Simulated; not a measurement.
# What other settings do to the phonons of Mo2NO2 monolayer, part 2 of 2

Which inputs matter for the phonons of Mo2NO2 monolayer, and which break the run?

DFT PBEsol, scalar-relativistic, plane waves, PAW.

So far, highest frequency on the path or at a solved wavevector (cm⁻¹): step 3 (the dispersion) 710.

### 5. Test: Fermi-Dirac smearing 0.025 eV

The change under test: Fermi-Dirac smearing 0.025 eV. Smearing changes how the states near the Fermi level or the gap screen a displacement. Against the base run the input also has a 2×2×1 q mesh.

input.yaml

```yaml
crystal:
  lattice:
    - [3.1277744148, 0.0, 0.0]
    - [-1.5638872074, 2.7087321005, 0.0]
    - [0.0, 0.0, 32.6]
  atoms:
    - { symbol: "N", position: [0.0, 0.0, 0.3067484663] }
    - { symbol: Mo, position: [0.3333333333, 0.6666666667, 0.3385189322] }
    - { symbol: Mo, position: [0.6666666667, 0.3333333333, 0.2749780003] }
    - { symbol: O, position: [0.6666666667, 0.3333333333, 0.370008073] }
    - { symbol: O, position: [0.3333333333, 0.6666666667, 0.2434888595] }
  periodic: [true, true, false]
kpoints:
  mp_grid: { grid: [18, 18, 1] }
hamiltonian:
  xc: pbesol
scf:
  occupations: { method: fermi_dirac, width: 0.025 }
output:
  eigenvalues: true
phonons:
  method: dfpt
  qmesh: [2, 2, 1]
  temperatures: { t_max: 1000, t_step: 50 }
  qpath:
    path:
      - [0.0, 0.0, 0.0]
      - [0.5, 0.0, 0.0]
      - [0.33333333, 0.33333333, 0.0]
      - [0.0, 0.0, 0.0]
    npoints: 10
```

The run is started by

```console
> dft run input.yaml --threads 8 --pin off --max-ram 14336MiB --backend cpu --events-out ev --progress --plain --runs-dir out
```

Numbers of over 12 decimals in the logs are rounded to 6 here.

What it wrote:

```text
Warning: crystal.symmetry: narrowed to the stabiliser of the run's FFT grids — unitary ops 12 → 6. A phonons.method: dfpt run fills in the rows of the dynamical matrix that it does not solve by its symmetry operations, which is exact only for operations that map its FFT grids onto themselves: filled in by any other, the frequencies could depend on the order in which like atoms are typed, or, by more than the grids' own error, on where the crystal sits among the grids' points. Excluded: 6 operations. The run can therefore solve more perturbations, solve them on more k-points, or both, and cost more. [rest of the remark cut]
Engine: dft, aarch64-unknown-linux-gnu
Pseudopotentials: kind: paw
Pseudopotential: N, paw, valence charge 5, recommended cutoff 420 eV (normal), N.paw
Pseudopotential: Mo, paw, valence charge 14, recommended cutoff 420 eV (normal), Mo.paw
Pseudopotential: O, paw, valence charge 6, recommended cutoff 420 eV (normal), O.paw
Functional definition: PBEsol
  exchange = pbesol_x
  correlation = pbesol_c
Crystal: 5 atoms, lattice volume = 276.197 Å³
Basis set: ecut = 420 eV, 5353 PW (Γ), exchange–correlation on 48×48×450 points (8 copies of the dense FFT grid, shifted against one another)
Bands: 28, of which v1, the nominal top of the filled ones, is band 23 counted from 1 (22 counted from 0)
Symmetry: 12 space group operations
k-points: 37 of 324 (irreducible under 6 space group operations, time reversal used)
Non-local potential: N, projectors of the file, l = 0: 2, l = 1: 2, l = 2: 1
Non-local potential: Mo, projectors of the file, l = 0: 3, l = 1: 2, l = 2: 2, l = 3: 1
Non-local potential: O, projectors of the file, l = 0: 2, l = 1: 2, l = 2: 1
PAW form: soft (Blöchl's): semilocal exchange-correlation on the pseudo side does not see the compensation charge
PAW frozen core: N, regenerated for the run's functional, and the local potential with it (the file was generated under x = pbe(κ = 0.804, μ = 0.219515), c = pbe(β = 0.066725))
PAW frozen core: Mo, regenerated for the run's functional, and the local potential with it (the file was generated under x = pbe(κ = 0.804, μ = 0.219515), c = pbe(β = 0.066725))
PAW frozen core: O, regenerated for the run's functional, and the local potential with it (the file was generated under x = pbe(κ = 0.804, μ = 0.219515), c = pbe(β = 0.066725))
PAW one-centre angular grid: N, 110 points (default); XC on 64 Gauss nodes
PAW one-centre angular grid: Mo, 590 points (default); XC on 64 Gauss nodes
PAW one-centre angular grid: O, 110 points (default); XC on 64 Gauss nodes
Initial density: superposition of atomic densities (neutral atoms: chi_scale 0, normalization atom), corrected by the library's trained network
Initial wavefunctions: pseudopotential atomic-orbital guess
Functional: x = pbesol(κ = 0.804, μ = 0.123457), c = pbesol(β = 0.046)
SCF iter   1: F=—  HF=-11295.776236 eV  |F-HF|=—  |Δ(HF+E_count)|=         —  Δρ=6.16e-3  dr2=8.31e-2  ethr=1.77e-3  ⟨swp⟩=16.4  Hψ=8703  notcnv=0
preconditioner: auto → LDOS  [metal: Δε(μ)=0.028 eV  Ē_g=9.411 eV  σ=0.025 eV  W_gap=0.27  n_scr=20 (ndim 8)  ℏωp=12.0 eV  f_vac=0.789  D(μ)=3.31/eV (n_scr^D=14)  β→1.0]
SCF iter   2: F=—  HF=-11295.774189 eV  |F-HF|=—  |Δ(HF+E_count)|=   2.05e-3  Δρ=4.00e-3  dr2=4.41e-2  ethr=1.85e-4  ⟨swp⟩=3.9  Hψ=3043  notcnv=0  defer=37
SCF iter   3: F=—  HF=-11295.763005 eV  |F-HF|=—  |Δ(HF+E_count)|=   1.12e-2  Δρ=4.43e-4  dr2=4.56e-4  ethr=9.79e-5  ⟨swp⟩=3.4  Hψ=2425  notcnv=0  defer=37
SCF iter   4: F=—  HF=-11295.763095 eV  |F-HF|=—  |Δ(HF+E_count)|=   8.98e-5  Δρ=1.00e-4  dr2=1.38e-5  ethr=1.01e-6  ⟨swp⟩=3.6  Hψ=2566  notcnv=0  defer=37
SCF iter   5: F=—  HF=-11295.763106 eV  |F-HF|=—  |Δ(HF+E_count)|=   1.12e-5  Δρ=1.95e-5  dr2=5.85e-7  ethr=3.06e-8  ⟨swp⟩=3.6  Hψ=2583  notcnv=0  defer=37
SCF iter   6: F=—  HF=-11295.762899 eV  |F-HF|=—  |Δ(HF+E_count)|=   2.08e-4  Δρ=5.04e-6  dr2=5.48e-8  ethr=1.30e-9  ⟨swp⟩=3.6  Hψ=2545  notcnv=0  defer=37
SCF iter   7: F=—  HF=-11295.762899 eV  |F-HF|=—  |Δ(HF+E_count)|=   1.22e-7  Δρ=2.07e-6  dr2=7.41e-9  ethr=1.22e-10  ⟨swp⟩=3.9  Hψ=2664  notcnv=0  defer=37
SCF iter   8: F=—  HF=-11295.762899 eV  |F-HF|=—  |Δ(HF+E_count)|=   4.12e-8  Δρ=5.29e-7  dr2=5.97e-10  ethr=1.65e-11  ⟨swp⟩=3.5  Hψ=2349  notcnv=0  defer=37
SCF iter   9: F=—  HF=-11295.762899 eV  |F-HF|=—  |Δ(HF+E_count)|=   2.83e-8  Δρ=1.47e-7  dr2=5.48e-11  ethr=1.33e-12  ⟨swp⟩=4.1  Hψ=2642  notcnv=0  defer=37
SCF iter  10: F=-11295.762899 eV  HF=-11295.762899 eV  |F-HF|=1.82e-12  |Δ(HF+E_count)|=  5.51e-10  Δρ=3.14e-8  dr2=1.99e-12  ethr=1.00e-12  ⟨swp⟩=21.7  Hψ=9071  notcnv=0
SCF 1 converged in 10 iterations: F = -11295.762899 eV  dr2 = 1.99e-12
[...]
phonons: the bands overlap, so this run is a metal and interpolates without the dipole-dipole term. If the crystal is really an insulator or semiconductor, its LO-TO splitting is missing
NSCF: frozen V_eff on 37 k-points
NSCF: frozen V_eff on 91 k-points
DFPT response loops at q = (0, 0, 0) (fractional): preconditioner auto → none (partly filled bands, converged f_vac=0.788); β = 0.50; Broyden in place of MSR1
```

Elapsed: 73 s, on 8 threads of Arm Neoverse V2, shared host; peak memory 1.9 GiB.

The run was cut off at the time limit after its SCF cycle had converged; no result of it is taken.

The program's message: “Warning: render”

### 6. Test: Fermi-Dirac smearing 0.25 eV

The change under test: Fermi-Dirac smearing 0.25 eV. Smearing changes how the states near the Fermi level or the gap screen a displacement. Against the base run the input also has a 2×2×1 q mesh.

input.yaml, as its differences from that of step 5:

```diff
@@ -17,3 +17,3 @@
 scf:
-  occupations: { method: fermi_dirac, width: 0.025 }
+  occupations: { method: fermi_dirac, width: 0.25 }
 output:
```

What it wrote:

```text
Warning: crystal.symmetry: narrowed to the stabiliser of the run's FFT grids — unitary ops 12 → 6. A phonons.method: dfpt run fills in the rows of the dynamical matrix that it does not solve by its symmetry operations, which is exact only for operations that map its FFT grids onto themselves: filled in by any other, the frequencies could depend on the order in which like atoms are typed, or, by more than the grids' own error, on where the crystal sits among the grids' points. Excluded: 6 operations. The run can therefore solve more perturbations, solve them on more k-points, or both, and cost more. [rest of the remark cut]
band count auto-derived: 31 (N_el = 45.0; filled up to band 23; 28 by the electrons, moments and atoms)
Engine: dft, aarch64-unknown-linux-gnu
Pseudopotentials: kind: paw
Pseudopotential: N, paw, valence charge 5, recommended cutoff 420 eV (normal), N.paw
Pseudopotential: Mo, paw, valence charge 14, recommended cutoff 420 eV (normal), Mo.paw
Pseudopotential: O, paw, valence charge 6, recommended cutoff 420 eV (normal), O.paw
Functional definition: PBEsol
  exchange = pbesol_x
  correlation = pbesol_c
Crystal: 5 atoms, lattice volume = 276.197 Å³
Basis set: ecut = 420 eV, 5353 PW (Γ), exchange–correlation on 48×48×450 points (8 copies of the dense FFT grid, shifted against one another)
Bands: 31, of which v1, the nominal top of the filled ones, is band 23 counted from 1 (22 counted from 0)
Symmetry: 12 space group operations
k-points: 37 of 324 (irreducible under 6 space group operations, time reversal used)
Non-local potential: N, projectors of the file, l = 0: 2, l = 1: 2, l = 2: 1
Non-local potential: Mo, projectors of the file, l = 0: 3, l = 1: 2, l = 2: 2, l = 3: 1
Non-local potential: O, projectors of the file, l = 0: 2, l = 1: 2, l = 2: 1
PAW form: soft (Blöchl's): semilocal exchange-correlation on the pseudo side does not see the compensation charge
PAW frozen core: N, regenerated for the run's functional, and the local potential with it (the file was generated under x = pbe(κ = 0.804, μ = 0.219515), c = pbe(β = 0.066725))
PAW frozen core: Mo, regenerated for the run's functional, and the local potential with it (the file was generated under x = pbe(κ = 0.804, μ = 0.219515), c = pbe(β = 0.066725))
PAW frozen core: O, regenerated for the run's functional, and the local potential with it (the file was generated under x = pbe(κ = 0.804, μ = 0.219515), c = pbe(β = 0.066725))
PAW one-centre angular grid: N, 110 points (default); XC on 64 Gauss nodes
PAW one-centre angular grid: Mo, 590 points (default); XC on 64 Gauss nodes
PAW one-centre angular grid: O, 110 points (default); XC on 64 Gauss nodes
Initial density: superposition of atomic densities (neutral atoms: chi_scale 0, normalization atom), corrected by the library's trained network
Initial wavefunctions: pseudopotential atomic-orbital guess
Functional: x = pbesol(κ = 0.804, μ = 0.123457), c = pbesol(β = 0.046)
SCF iter   1: F=—  HF=-11296.020218 eV  |F-HF|=—  |Δ(HF+E_count)|=         —  Δρ=5.73e-3  dr2=7.98e-2  ethr=1.77e-3  ⟨swp⟩=12.3  Hψ=9146  notcnv=0
preconditioner: auto → LDOS  [metal: Δε(μ)=0.030 eV  Ē_g=10.814 eV  σ=0.250 eV  W_gap=0.03  n_scr=20 (ndim 8)  ℏωp=12.0 eV  f_vac=0.789  D(μ)=2.25/eV (n_scr^D=12)  β→1.0]
SCF iter   2: F=—  HF=-11296.021186 eV  |F-HF|=—  |Δ(HF+E_count)|=   9.68e-4  Δρ=3.84e-3  dr2=4.65e-2  ethr=1.77e-4  ⟨swp⟩=3.2  Hψ=3176  notcnv=0
SCF iter   3: F=—  HF=-11296.011100 eV  |F-HF|=—  |Δ(HF+E_count)|=   1.01e-2  Δρ=4.42e-4  dr2=4.55e-4  ethr=1.03e-4  ⟨swp⟩=3.3  Hψ=2255  notcnv=0
SCF iter   4: F=—  HF=-11296.011146 eV  |F-HF|=—  |Δ(HF+E_count)|=   4.60e-5  Δρ=9.98e-5  dr2=2.26e-5  ethr=1.01e-6  ⟨swp⟩=3.9  Hψ=3071  notcnv=0
SCF iter   5: F=—  HF=-11296.011154 eV  |F-HF|=—  |Δ(HF+E_count)|=   7.10e-6  Δρ=2.08e-5  dr2=7.06e-7  ethr=5.02e-8  ⟨swp⟩=3.7  Hψ=2925  notcnv=0
SCF iter   6: F=—  HF=-11296.010947 eV  |F-HF|=—  |Δ(HF+E_count)|=   2.07e-4  Δρ=6.11e-6  dr2=6.49e-8  ethr=1.57e-9  ⟨swp⟩=4.1  Hψ=3288  notcnv=0
SCF iter   7: F=—  HF=-11296.010947 eV  |F-HF|=—  |Δ(HF+E_count)|=   1.80e-7  Δρ=9.75e-7  dr2=1.29e-9  ethr=1.44e-10  ⟨swp⟩=4.0  Hψ=2946  notcnv=0
SCF iter   8: F=—  HF=-11296.010947 eV  |F-HF|=—  |Δ(HF+E_count)|=   4.40e-8  Δρ=2.52e-7  dr2=9.16e-11  ethr=2.87e-12  ⟨swp⟩=4.3  Hψ=3320  notcnv=0
SCF iter   9: F=-11296.010947 eV  HF=-11296.010947 eV  |F-HF|=1.33e-10  |Δ(HF+E_count)|=  1.66e-10  Δρ=5.09e-8  dr2=3.64e-12  ethr=1.00e-12  ⟨swp⟩=22.2  Hψ=11050  notcnv=0
SCF 1 converged in 9 iterations: F = -11296.010947 eV  dr2 = 3.64e-12
[...]
phonons: the bands overlap, so this run is a metal and interpolates without the dipole-dipole term. If the crystal is really an insulator or semiconductor, its LO-TO splitting is missing
NSCF: frozen V_eff on 37 k-points
WARN: eigensolver did not converge (k=34): 1 band(s) unlocked after 3 eigensolves, warm-restarted (20 sweeps on the last) at ethr=1.32e-12 eV (storage-precision floor; scheduled 1.00e-12 eV) (lowest unlocked band 30, counted from 0; max residual 3.17e-5 eV among the unlocked bands, 3.17e-5 eV over every band; other slots of this pass that fall short are told together in one closing line; warning suppressed until the next SCF loop or pass starts)
WARN: eigensolver did not converge in 3 slots of this pass, the one above among them; of largest residual over every band (k=34): 1 band(s) unlocked (lowest unlocked band 30, counted from 0; max residual 3.17e-5 eV among the unlocked bands, 3.17e-5 eV over every band); of lowest unlocked band (k=34): band 30
NSCF: frozen V_eff on 91 k-points
DFPT response loops at q = (0, 0, 0) (fractional): preconditioner auto → none (partly filled bands, converged f_vac=0.788); β = 0.50; Broyden in place of MSR1
```

It took 73 s on 8 threads; peak memory 2 GiB.

The run was cut off at the time limit after its SCF cycle had converged; no result of it is taken.

The program's message: “Warning: render”

### 7. Outcome

| Quantity | Value |
| --- | --- |
| highest optical mode at the zone centre (no LO-TO term), base | 685 cm⁻¹ |
| lowest optical zone-centre mode, base | 148 cm⁻¹ |

In words: With a path without a q mesh the run was refused at the start: a path without a q mesh. With Fermi-Dirac smearing 0.025 eV the run was stopped at its time limit after 73 s, which says nothing on the setting. With Fermi-Dirac smearing 0.25 eV the run was stopped at its time limit after 73 s, which says nothing on the setting. The base run itself has imaginary modes: it ran to its end, but the structure is not a minimum. With no gap, or one that is small against the smearing, the frequencies hang on the k mesh and the smearing, most of all near Kohn anomalies. The phonon runs are without spin polarisation, although the cell has an odd electron count. In a sheet or slab the interpolated bending branch near Γ is rough, since the rotational sum rule isn't imposed. The starting cell was built on a prototype and not taken from a measurement. These are harmonic frequencies at zero temperature: anharmonic shifts, linewidths and thermal expansion are left out.

[Logs are printed without paths, hosts, clocks, repeated set-up lines and the standing remarks that a program may print on its own settings, such as how far it seeks lower states.]

[Hosts, paths, dates, database ids (printed as entryN), source tags and the programs' standing remarks are cut or masked in the printed files.]
